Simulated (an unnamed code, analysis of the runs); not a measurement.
# From contact to tunnelling in a linear B chain, part 3 of 4

How fast does the current decay across a gap in a linear B chain?

unnamed code; DFT RPBE, plane waves, PAW; relaxation of a chain's period (the session's first sound run).

So far, transmission at the energy nearest the Fermi level, one spin: step 4 (transmission between the leads, stretch of the bond -0.2 Å) 1.97; step 5 (stretch of the bond 0.3 Å) 1.92.

## Step 6: Landauer integrals

This step: Landauer integrals over the computed T(E), interpolated linearly between its energies (analysis of the runs above).

Conductance and thermopower are moments of T(E) over the thermal window; sliding the window along E stands for a gate that leaves T(E) rigid.

Numbers from this step:

| Item | Value |
| --- | --- |
| conductance at 300 K, interpolated from T(E) | 1.920 G₀ |
| thermopower at 300 K | 0.4418 μV/K |
| Lorenz number over L0 | 0.9968 |

T(E) held rigid; rough near sharp steps of T(E). The conductance at 300 K by shift of the leads' level:

| shift of the leads' level (eV) | conductance at 300 K (G₀) |
| --- | --- |
| -1.05 | 0.00697 |
| -0.90 | 0.663 |
| -0.80 | 1.51 |
| -0.65 | 1.65 |
| -0.55 | 1.68 |
| -0.40 | 1.80 |
| -0.30 | 1.87 |
| -0.15 | 1.92 |
| 0.00 | 1.92 |
| 0.10 | 1.90 |
| 0.25 | 1.86 |
| 0.35 | 1.82 |
| 0.50 | 1.78 |
| 0.60 | 1.75 |
| 0.75 | 1.73 |
| 0.90 | 1.72 |
| 1.00 | 1.72 |
| 1.15 | 1.72 |
| 1.25 | 1.71 |
| 1.40 | 1.71 |
| 1.50 | 1.71 |
| 1.65 | 1.71 |

T(E) held rigid; rough near sharp steps of T(E). Table of thermopower at 300 K by shift of the leads' level:

| shift of the leads' level (eV) | thermopower at 300 K (μV/K) |
| --- | --- |
| -1.05 | -490 |
| -0.95 | -201 |
| -0.85 | -52.5 |
| -0.75 | -6.27 |
| -0.70 | -1.11 |
| -0.60 | -1.24 |
| -0.50 | -3.15 |
| -0.40 | -3.26 |
| -0.30 | -2.21 |
| -0.20 | -1.06 |
| -0.10 | -0.188 |
| -0.05 | 0.150 |
| 0.05 | 0.695 |
| 0.15 | 1.09 |
| 0.25 | 1.31 |
| 0.35 | 1.34 |
| 0.45 | 1.21 |
| 0.55 | 0.975 |
| 0.65 | 0.709 |
| 0.70 | 0.580 |
| 0.80 | 0.357 |
| 0.90 | 0.191 |
| 1.00 | 0.0850 |
| 1.10 | 0.0298 |
| 1.20 | 0.0111 |
| 1.30 | 0.0141 |
| 1.35 | 0.0199 |
| 1.45 | 0.0330 |
| 1.55 | 0.0421 |
| 1.65 | 0.0435 |

The two levels move by half the bias each and T(E) is held rigid. Table of current from the zero-bias T(E) by bias:

| bias (V) | current from the zero-bias T(E) (μA) |
| --- | --- |
| 0.000 | 0 |
| 0.100 | 14.9 |
| 0.200 | 29.7 |
| 0.300 | 44.5 |
| 0.400 | 59.2 |
| 0.500 | 73.8 |
| 0.600 | 88.2 |
| 0.700 | 102 |
| 0.800 | 117 |
| 0.900 | 130 |
| 1.000 | 144 |
| 1.100 | 157 |
| 1.200 | 171 |
| 1.300 | 184 |
| 1.400 | 197 |
| 1.500 | 210 |
| 1.600 | 223 |
| 1.700 | 235 |
| 1.800 | 245 |
| 1.900 | 254 |
| 2.000 | 261 |

By hand, Mott's formula: S = −(π²k²T/3e) d ln T/dE, and π²k²T/3e = 7.33 μV/K × eV at 300 K. The computed T is 1.93 at -0.075 eV and 1.91 at +0.065 eV, so d ln T/dE ≈ -0.0585 per eV and S ≈ 0.429 μV/K, against 0.442 from the integrals.

The thermopower is 0.442 μV/K. The Lorenz ratio is 1.00, where the Wiedemann-Franz law gives 1. Moving the level by up to 0.1 eV either way gives -0.19 to 0.91 μV/K.

## Step 7: Transmission, stretch of the bond 0.7 Å

This step: DFT RPBE, plane waves, PAW; transmission of a junction in a chain (unnamed code).

The bond is now opened by 0.7 Å, the other bonds kept.

The cell differs from the one that the last finished run ended in (c 25.202 → 25.602 Å).

Contents of input.yaml:

```yaml
crystal:
  lattice:
    - [7.5, 0.0, 0.0]
    - [0.0, 7.5, 0.0]
    - [0.0, 0.0, 25.6018818435]
  atoms:
    - { symbol: B, position: [0.5, 0.5, 0.0] }
    - { symbol: B, position: [0.5, 0.5, 0.060791141] }
    - { symbol: B, position: [0.5, 0.5, 0.121582282] }
    - { symbol: B, position: [0.5, 0.5, 0.182373424] }
    - { symbol: B, position: [0.5, 0.5, 0.243164565] }
    - { symbol: B, position: [0.5, 0.5, 0.303955706] }
    - { symbol: B, position: [0.5, 0.5, 0.364746847] }
    - { symbol: B, position: [0.5, 0.5, 0.425537989] }
    - { symbol: B, position: [0.5, 0.5, 0.51367087] }
    - { symbol: B, position: [0.5, 0.5, 0.574462011] }
    - { symbol: B, position: [0.5, 0.5, 0.635253153] }
    - { symbol: B, position: [0.5, 0.5, 0.696044294] }
    - { symbol: B, position: [0.5, 0.5, 0.756835435] }
    - { symbol: B, position: [0.5, 0.5, 0.817626576] }
    - { symbol: B, position: [0.5, 0.5, 0.878417718] }
    - { symbol: B, position: [0.5, 0.5, 0.939208859] }
kpoints:
  mp_grid: { grid: [1, 1, 5] }
scf:
  occupations: { method: fermi_dirac, width: 0.05 }
hamiltonian:
  xc: rpbe
output:
  transmission:
    e_range: [-2, 2]
    de: 0.035
    kmesh: [1, 1]
    reduced_basis: true
    leads: [[15, 0]]
  dos: { projected: true, e_range: [-4, 3] }
  write_potential: true
  write_density: true
  volumetric_format: npy
```

Command:

```
$ dft run input.yaml --threads 4 --pin off --max-ram 8192MiB --backend cpu --events-out ev --progress --plain --runs-dir out
```

Numbers of over 12 decimals in the logs are rounded to 6 here.

Log:

```text
[...]
Crystal: 16 atoms, lattice volume = 1440.106 Å³
Basis set: ecut = 420 eV, 28093 PW (Γ)
Bands: 40, of which v1, the nominal top of the filled ones, is band 24 counted from 1 (23 counted from 0)
Symmetry: 16 space group operations
[...]
k-points: 3 of 5
[...]
basis      : 497 plane waves across, 32 finite elements along
  points     : 1, standing for a mesh of 1 x 1
[...]
filled         : 52.7 meV over the level at which it is neutral
    channels       : 2.000000e0 a spin
[...]
junction   : crystal 0 to crystal 0, -0.20 to 23.84 Å
    transmission   : 1.487526e0 a spin
[...]
conductance    : 2.0349e14 S/m² at 300 K (2.0338e14 on every other energy)
[...]
resistance     : 1.2845e-3 Ω µm² beyond half of each lead's own
[key lines of the parts left out:]
SCF converged after 8 iterations
Free energy (F): -2485.372034 eV
Fermi energy:    -4.424374 eV
```

It took 23 s on 4 threads of Intel Xeon Platinum 8259CL at 2.50GHz (Skylake/Cascade Lake), shared host; peak memory 1.6 GiB.

Transmission, one spin against energy, zero at the Fermi level:

| energy (eV) | transmission, one spin |
| --- | --- |
| -2.000 | 0 |
| -1.790 | 0 |
| -1.615 | 0 |
| -1.405 | 0 |
| -1.195 | 0 |
| -0.985 | 0 |
| -0.810 | 0.569 |
| -0.600 | 0.722 |
| -0.390 | 1.02 |
| -0.215 | 1.39 |
| -0.075 | 1.50 |
| -0.005 | 1.49 |
| 0.205 | 1.28 |
| 0.415 | 1.05 |
| 0.590 | 0.944 |
| 0.800 | 0.891 |
| 1.010 | 0.883 |
| 1.185 | 0.888 |
| 1.395 | 0.892 |
| 1.605 | 0.892 |
| 1.815 | 0.893 |

The conductance is 1.48 G₀, with 2 channels a spin open in the lead. The conductance is 0.77 times that of the last run that gave one. The lead's Hamiltonian steps by 69.1 meV, which the program calls too much for a lead. The largest term of the program's error estimate is 5 %.

## Step 8: Transmission between the leads, stretch of the bond 1.2 Å

The bond is now opened by 1.2 Å, the other bonds kept.

The cell differs from the one that the last finished run ended in (c 25.602 → 26.102 Å).

input.yaml, the sections that differ from step 7:

```yaml
crystal:
  lattice:
    - [7.5, 0.0, 0.0]
    - [0.0, 7.5, 0.0]
    - [0.0, 0.0, 26.1018818435]
  atoms:
    - { symbol: B, position: [0.5, 0.5, 0.0] }
    - { symbol: B, position: [0.5, 0.5, 0.059626644] }
    - { symbol: B, position: [0.5, 0.5, 0.119253288] }
    - { symbol: B, position: [0.5, 0.5, 0.178879932] }
    - { symbol: B, position: [0.5, 0.5, 0.238506576] }
    - { symbol: B, position: [0.5, 0.5, 0.29813322] }
    - { symbol: B, position: [0.5, 0.5, 0.357759864] }
    - { symbol: B, position: [0.5, 0.5, 0.417386508] }
    - { symbol: B, position: [0.5, 0.5, 0.522986848] }
    - { symbol: B, position: [0.5, 0.5, 0.582613492] }
    - { symbol: B, position: [0.5, 0.5, 0.642240136] }
    - { symbol: B, position: [0.5, 0.5, 0.70186678] }
    - { symbol: B, position: [0.5, 0.5, 0.761493424] }
    - { symbol: B, position: [0.5, 0.5, 0.821120068] }
    - { symbol: B, position: [0.5, 0.5, 0.880746712] }
    - { symbol: B, position: [0.5, 0.5, 0.940373356] }
# kpoints, scf, hamiltonian, output: as in step 7
```

Log:

```text
[...]
Crystal: 16 atoms, lattice volume = 1468.231 Å³
Basis set: ecut = 420 eV, 28735 PW (Γ)
Bands: 40, of which v1, the nominal top of the filled ones, is band 24 counted from 1 (23 counted from 0)
Symmetry: 16 space group operations
[...]
k-points: 3 of 5
[...]
basis      : 497 plane waves across, 33 finite elements along
  points     : 1, standing for a mesh of 1 x 1
[...]
filled         : 74.0 meV over the level at which it is neutral
    channels       : 2.000000e0 a spin
[...]
junction   : crystal 0 to crystal 0, -0.20 to 24.34 Å
    transmission   : 6.205185e-1 a spin
[...]
conductance    : 8.4038e13 S/m² at 300 K (8.3924e13 on every other energy)
[...]
resistance     : 8.2695e-3 Ω µm² beyond half of each lead's own
[key lines of the parts left out:]
SCF converged after 9 iterations
Free energy (F): -2483.537464 eV
Fermi energy:    -4.450848 eV
```

The job ended after 24 s (4 threads; peak memory 1.6 GiB).

The transmission, one spin by energy, zero at the Fermi level:

| energy (eV) | transmission, one spin |
| --- | --- |
| -2.00 | 0 |
| -1.90 | 0 |
| -1.79 | 0 |
| -1.69 | 0 |
| -1.58 | 0 |
| -1.48 | 0 |
| -1.37 | 0 |
| -1.23 | 0 |
| -1.12 | 0 |
| -1.02 | 0 |
| -0.92 | 0.00654 |
| -0.81 | 0.114 |
| -0.70 | 0.180 |
| -0.60 | 0.160 |
| -0.49 | 0.185 |
| -0.39 | 0.265 |
| -0.28 | 0.405 |
| -0.18 | 0.560 |
| -0.07 | 0.635 |
| -0.01 | 0.621 |
| 0.07 | 0.569 |
| 0.17 | 0.471 |
| 0.28 | 0.384 |
| 0.38 | 0.323 |
| 0.48 | 0.284 |
| 0.59 | 0.261 |
| 0.69 | 0.249 |
| 0.80 | 0.244 |
| 0.91 | 0.244 |
| 1.01 | 0.247 |
| 1.11 | 0.250 |
| 1.22 | 0.254 |
| 1.36 | 0.259 |
| 1.47 | 0.261 |
| 1.57 | 0.263 |
| 1.68 | 0.265 |
| 1.78 | 0.268 |
| 1.89 | 0.271 |
| 1.99 | 0.274 |

The conductance is 0.610 G₀, with 2 channels a spin open in the lead. The conductance is 0.41 times that of the last run that gave one. The lead's Hamiltonian steps by 94.9 meV, which the program calls too much for a lead. The largest term of the program's error estimate is 17 %.

## Step 9: Transmission, stretch of the bond 1.8 Å

The bond is now opened by 1.8 Å, the other bonds kept.

The cell differs from the one that the last finished run ended in (c 26.102 → 26.702 Å).

Contents of input.yaml:

```yaml
crystal:
  lattice:
    - [7.5, 0.0, 0.0]
    - [0.0, 7.5, 0.0]
    - [0.0, 0.0, 26.7018818435]
  atoms:
    - { symbol: B, position: [0.5, 0.5, 0.0] }
    - { symbol: B, position: [0.5, 0.5, 0.058286814] }
    - { symbol: B, position: [0.5, 0.5, 0.116573628] }
    - { symbol: B, position: [0.5, 0.5, 0.174860441] }
    - { symbol: B, position: [0.5, 0.5, 0.233147255] }
    - { symbol: B, position: [0.5, 0.5, 0.291434069] }
    - { symbol: B, position: [0.5, 0.5, 0.349720883] }
    - { symbol: B, position: [0.5, 0.5, 0.408007697] }
    - { symbol: B, position: [0.5, 0.5, 0.53370549] }
    - { symbol: B, position: [0.5, 0.5, 0.591992303] }
    - { symbol: B, position: [0.5, 0.5, 0.650279117] }
    - { symbol: B, position: [0.5, 0.5, 0.708565931] }
    - { symbol: B, position: [0.5, 0.5, 0.766852745] }
    - { symbol: B, position: [0.5, 0.5, 0.825139559] }
    - { symbol: B, position: [0.5, 0.5, 0.883426372] }
    - { symbol: B, position: [0.5, 0.5, 0.941713186] }
kpoints:
  mp_grid: { grid: [1, 1, 5] }
scf:
  occupations: { method: fermi_dirac, width: 0.05 }
hamiltonian:
  xc: rpbe
output:
  transmission:
    e_range: [-2, 2]
    de: 0.035
    kmesh: [1, 1]
    reduced_basis: true
    leads: [[15, 0]]
  dos: { projected: true, e_range: [-4, 3] }
  write_potential: true
  write_density: true
  volumetric_format: npy
  elf: true
```

Log:

```text
[...]
Crystal: 16 atoms, lattice volume = 1501.981 Å³
Basis set: ecut = 420 eV, 29385 PW (Γ)
Bands: 40, of which v1, the nominal top of the filled ones, is band 24 counted from 1 (23 counted from 0)
Symmetry: 16 space group operations
[...]
k-points: 3 of 5
[...]
basis      : 497 plane waves across, 33 finite elements along
  points     : 1, standing for a mesh of 1 x 1
[...]
filled         : 81.9 meV over the level at which it is neutral
    channels       : 2.000000e0 a spin
[...]
junction   : crystal 0 to crystal 0, -0.20 to 24.94 Å
    transmission   : 1.187225e-1 a spin
[...]
conductance    : 1.6003e13 S/m² at 300 K (1.5975e13 on every other energy)
[...]
resistance     : 5.8859e-2 Ω µm² beyond half of each lead's own
[key lines of the parts left out:]
SCF converged after 10 iterations
Free energy (F): -2482.170284 eV
Fermi energy:    -4.488957 eV
```

Wall time 26 s (4 threads); peak memory 1.6 GiB.

Transmission, one spin against energy, zero at the Fermi level:

| energy (eV) | transmission, one spin |
| --- | --- |
| -2.000 | 0 |
| -1.790 | 0 |
| -1.615 | 0 |
| -1.405 | 0 |
| -1.195 | 0 |
| -0.985 | 4.2e-5 |
| -0.810 | 0.0170 |
| -0.600 | 0.0231 |
| -0.390 | 0.0404 |
| -0.215 | 0.0901 |
| -0.040 | 0.122 |
| -0.005 | 0.119 |
| 0.205 | 0.0781 |
| 0.415 | 0.0527 |
| 0.590 | 0.0448 |
| 0.800 | 0.0429 |
| 1.010 | 0.0448 |
| 1.185 | 0.0472 |
| 1.395 | 0.0499 |
| 1.605 | 0.0522 |
| 1.815 | 0.0547 |

The conductance is 0.116 G₀, with 2 channels a spin open in the lead. The conductance is 0.19 times that of the last run that gave one. The lead's Hamiltonian steps by 103.7 meV, which the program calls too much for a lead. The largest term of the program's error estimate is 22 %.

## Step 10: Conductance and thermopower from T(E)

This step: Landauer integrals over the computed T(E), interpolated linearly between its energies (analysis of the runs above).

Numbers from this step:

| Property | Result |
| --- | --- |
| conductance at 300 K, interpolated from T(E) | 0.1160 G₀ |
| thermopower at 300 K | 6.544 μV/K |
| Lorenz number over L0 | 0.9481 |

T(E) held rigid; rough near sharp steps of T(E). The conductance at 300 K by shift of the leads' level:

| shift of the leads' level (eV) | conductance at 300 K (G₀) |
| --- | --- |
| -0.95 | 9.5e-4 |
| -0.90 | 0.00348 |
| -0.80 | 0.0179 |
| -0.75 | 0.0240 |
| -0.65 | 0.0245 |
| -0.60 | 0.0239 |
| -0.55 | 0.0248 |
| -0.45 | 0.0325 |
| -0.40 | 0.0399 |
| -0.30 | 0.0633 |
| -0.25 | 0.0785 |
| -0.20 | 0.0941 |
| -0.10 | 0.116 |
| -0.05 | 0.119 |
| 0.05 | 0.109 |
| 0.10 | 0.0992 |
| 0.15 | 0.0891 |
| 0.25 | 0.0713 |
| 0.30 | 0.0644 |
| 0.40 | 0.0543 |
| 0.45 | 0.0508 |
| 0.55 | 0.0462 |
| 0.60 | 0.0448 |
| 0.65 | 0.0438 |
| 0.75 | 0.0430 |
| 0.80 | 0.0430 |
| 0.90 | 0.0436 |
| 0.95 | 0.0441 |
| 1.00 | 0.0447 |
| 1.10 | 0.0460 |
| 1.15 | 0.0467 |
| 1.25 | 0.0481 |
| 1.30 | 0.0487 |
| 1.35 | 0.0493 |
| 1.45 | 0.0505 |
| 1.50 | 0.0511 |
| 1.60 | 0.0522 |
| 1.65 | 0.0527 |

T(E) held rigid; rough near sharp steps of T(E). Thermopower at 300 K against shift of the leads' level:

| shift of the leads' level (eV) | thermopower at 300 K (μV/K) |
| --- | --- |
| -0.95 | -248 |
| -0.90 | -175 |
| -0.80 | -61.0 |
| -0.75 | -22.6 |
| -0.65 | 4.59 |
| -0.60 | -1.04 |
| -0.55 | -10.9 |
| -0.45 | -27.9 |
| -0.40 | -32.5 |
| -0.30 | -32.7 |
| -0.25 | -28.7 |
| -0.20 | -22.6 |
| -0.10 | -7.26 |
| -0.05 | 0.196 |
| 0.05 | 11.4 |
| 0.10 | 14.5 |
| 0.15 | 16.0 |
| 0.25 | 15.6 |
| 0.30 | 14.3 |
| 0.40 | 10.7 |
| 0.45 | 8.85 |
| 0.55 | 5.37 |
| 0.60 | 3.86 |
| 0.65 | 2.53 |
| 0.75 | 0.429 |
| 0.80 | -0.356 |
| 0.90 | -1.45 |
| 0.95 | -1.79 |
| 1.00 | -2.01 |
| 1.10 | -2.19 |
| 1.15 | -2.17 |
| 1.25 | -2.03 |
| 1.30 | -1.93 |
| 1.35 | -1.83 |
| 1.45 | -1.65 |
| 1.50 | -1.59 |
| 1.60 | -1.54 |
| 1.65 | -1.56 |

The two levels move by half the bias each and T(E) is held rigid. The current from the zero-bias T(E) by bias:

| bias (V) | current from the zero-bias T(E) (μA) |
| --- | --- |
| 0.000 | 0 |
| 0.100 | 0.893 |
| 0.200 | 1.75 |
| 0.300 | 2.55 |
| 0.400 | 3.27 |
| 0.500 | 3.90 |
| 0.600 | 4.44 |
| 0.700 | 4.89 |
| 0.800 | 5.29 |
| 0.900 | 5.63 |
| 1.000 | 5.94 |
| 1.100 | 6.22 |
| 1.200 | 6.49 |
| 1.300 | 6.75 |
| 1.400 | 7.02 |
| 1.500 | 7.28 |
| 1.600 | 7.53 |
| 1.700 | 7.75 |
| 1.800 | 7.94 |
| 1.900 | 8.12 |
| 2.000 | 8.30 |

The thermopower is 6.54 μV/K. The Lorenz ratio is 0.95, where the Wiedemann-Franz law gives 1. Moving the level by up to 0.1 eV either way gives -7.3 to 14 μV/K.

## Step 11: The open system, stretch of the bond 2.5 Å

This step: DFT RPBE, plane waves, PAW; transmission of a junction in a chain (unnamed code).

The bond is now opened by 2.5 Å, the other bonds kept.

The cell differs from the one that the last finished run ended in (c 26.702 → 27.402 Å).

Contents of input.yaml:

```yaml
crystal:
  lattice:
    - [7.5, 0.0, 0.0]
    - [0.0, 7.5, 0.0]
    - [0.0, 0.0, 27.4018818435]
  atoms:
    - { symbol: B, position: [0.5, 0.5, 0.0] }
    - { symbol: B, position: [0.5, 0.5, 0.056797837] }
    - { symbol: B, position: [0.5, 0.5, 0.113595674] }
    - { symbol: B, position: [0.5, 0.5, 0.170393511] }
    - { symbol: B, position: [0.5, 0.5, 0.227191348] }
    - { symbol: B, position: [0.5, 0.5, 0.283989184] }
    - { symbol: B, position: [0.5, 0.5, 0.340787021] }
    - { symbol: B, position: [0.5, 0.5, 0.397584858] }
    - { symbol: B, position: [0.5, 0.5, 0.545617305] }
    - { symbol: B, position: [0.5, 0.5, 0.602415142] }
    - { symbol: B, position: [0.5, 0.5, 0.659212979] }
    - { symbol: B, position: [0.5, 0.5, 0.716010816] }
    - { symbol: B, position: [0.5, 0.5, 0.772808652] }
    - { symbol: B, position: [0.5, 0.5, 0.829606489] }
    - { symbol: B, position: [0.5, 0.5, 0.886404326] }
    - { symbol: B, position: [0.5, 0.5, 0.943202163] }
kpoints:
  mp_grid: { grid: [1, 1, 5] }
scf:
  occupations: { method: fermi_dirac, width: 0.05 }
hamiltonian:
  xc: rpbe
output:
  transmission:
    e_range: [-2, 2]
    de: 0.035
    kmesh: [1, 1]
    reduced_basis: true
    leads: [[15, 0]]
  dos: { projected: true, e_range: [-4, 3] }
  write_potential: true
  write_density: true
  volumetric_format: npy
```

Log:

```text
[...]
Crystal: 16 atoms, lattice volume = 1541.356 Å³
Basis set: ecut = 420 eV, 30211 PW (Γ)
Bands: 40, of which v1, the nominal top of the filled ones, is band 24 counted from 1 (23 counted from 0)
Symmetry: 16 space group operations
[...]
k-points: 3 of 5
[...]
basis      : 497 plane waves across, 34 finite elements along
  points     : 1, standing for a mesh of 1 x 1
[...]
filled         : 52.0 meV over the level at which it is neutral
    channels       : 2.000000e0 a spin
[...]
junction   : crystal 0 to crystal 0, -0.20 to 25.64 Å
    transmission   : 1.136681e-2 a spin
[...]
conductance    : 1.5318e12 S/m² at 300 K (1.5296e12 on every other energy)
[...]
resistance     : 6.4919e-1 Ω µm² beyond half of each lead's own
[key lines of the parts left out:]
SCF converged after 14 iterations
Free energy (F): -2481.398921 eV
Fermi energy:    -4.570503 eV
```

The job ended after 26 s (4 threads; peak memory 1.7 GiB; 90 s of CPU time).

The conductance is 0.0111 G₀, with 2 channels a spin open in the lead. The conductance is 0.096 times that of the last run that gave one. The lead's Hamiltonian steps by 101.6 meV, which the program calls too much for a lead. The largest term of the program's error estimate is 15 %.

(Continued in part 4 of 4.)

[Logs are printed without paths, hosts, clocks, repeated set-up lines and the standing remarks that a program may print on its own settings, such as how far it seeks lower states.]

[Hosts, paths, dates, database ids (printed as entryN), source tags and the programs' standing remarks are cut or masked in the printed files.]
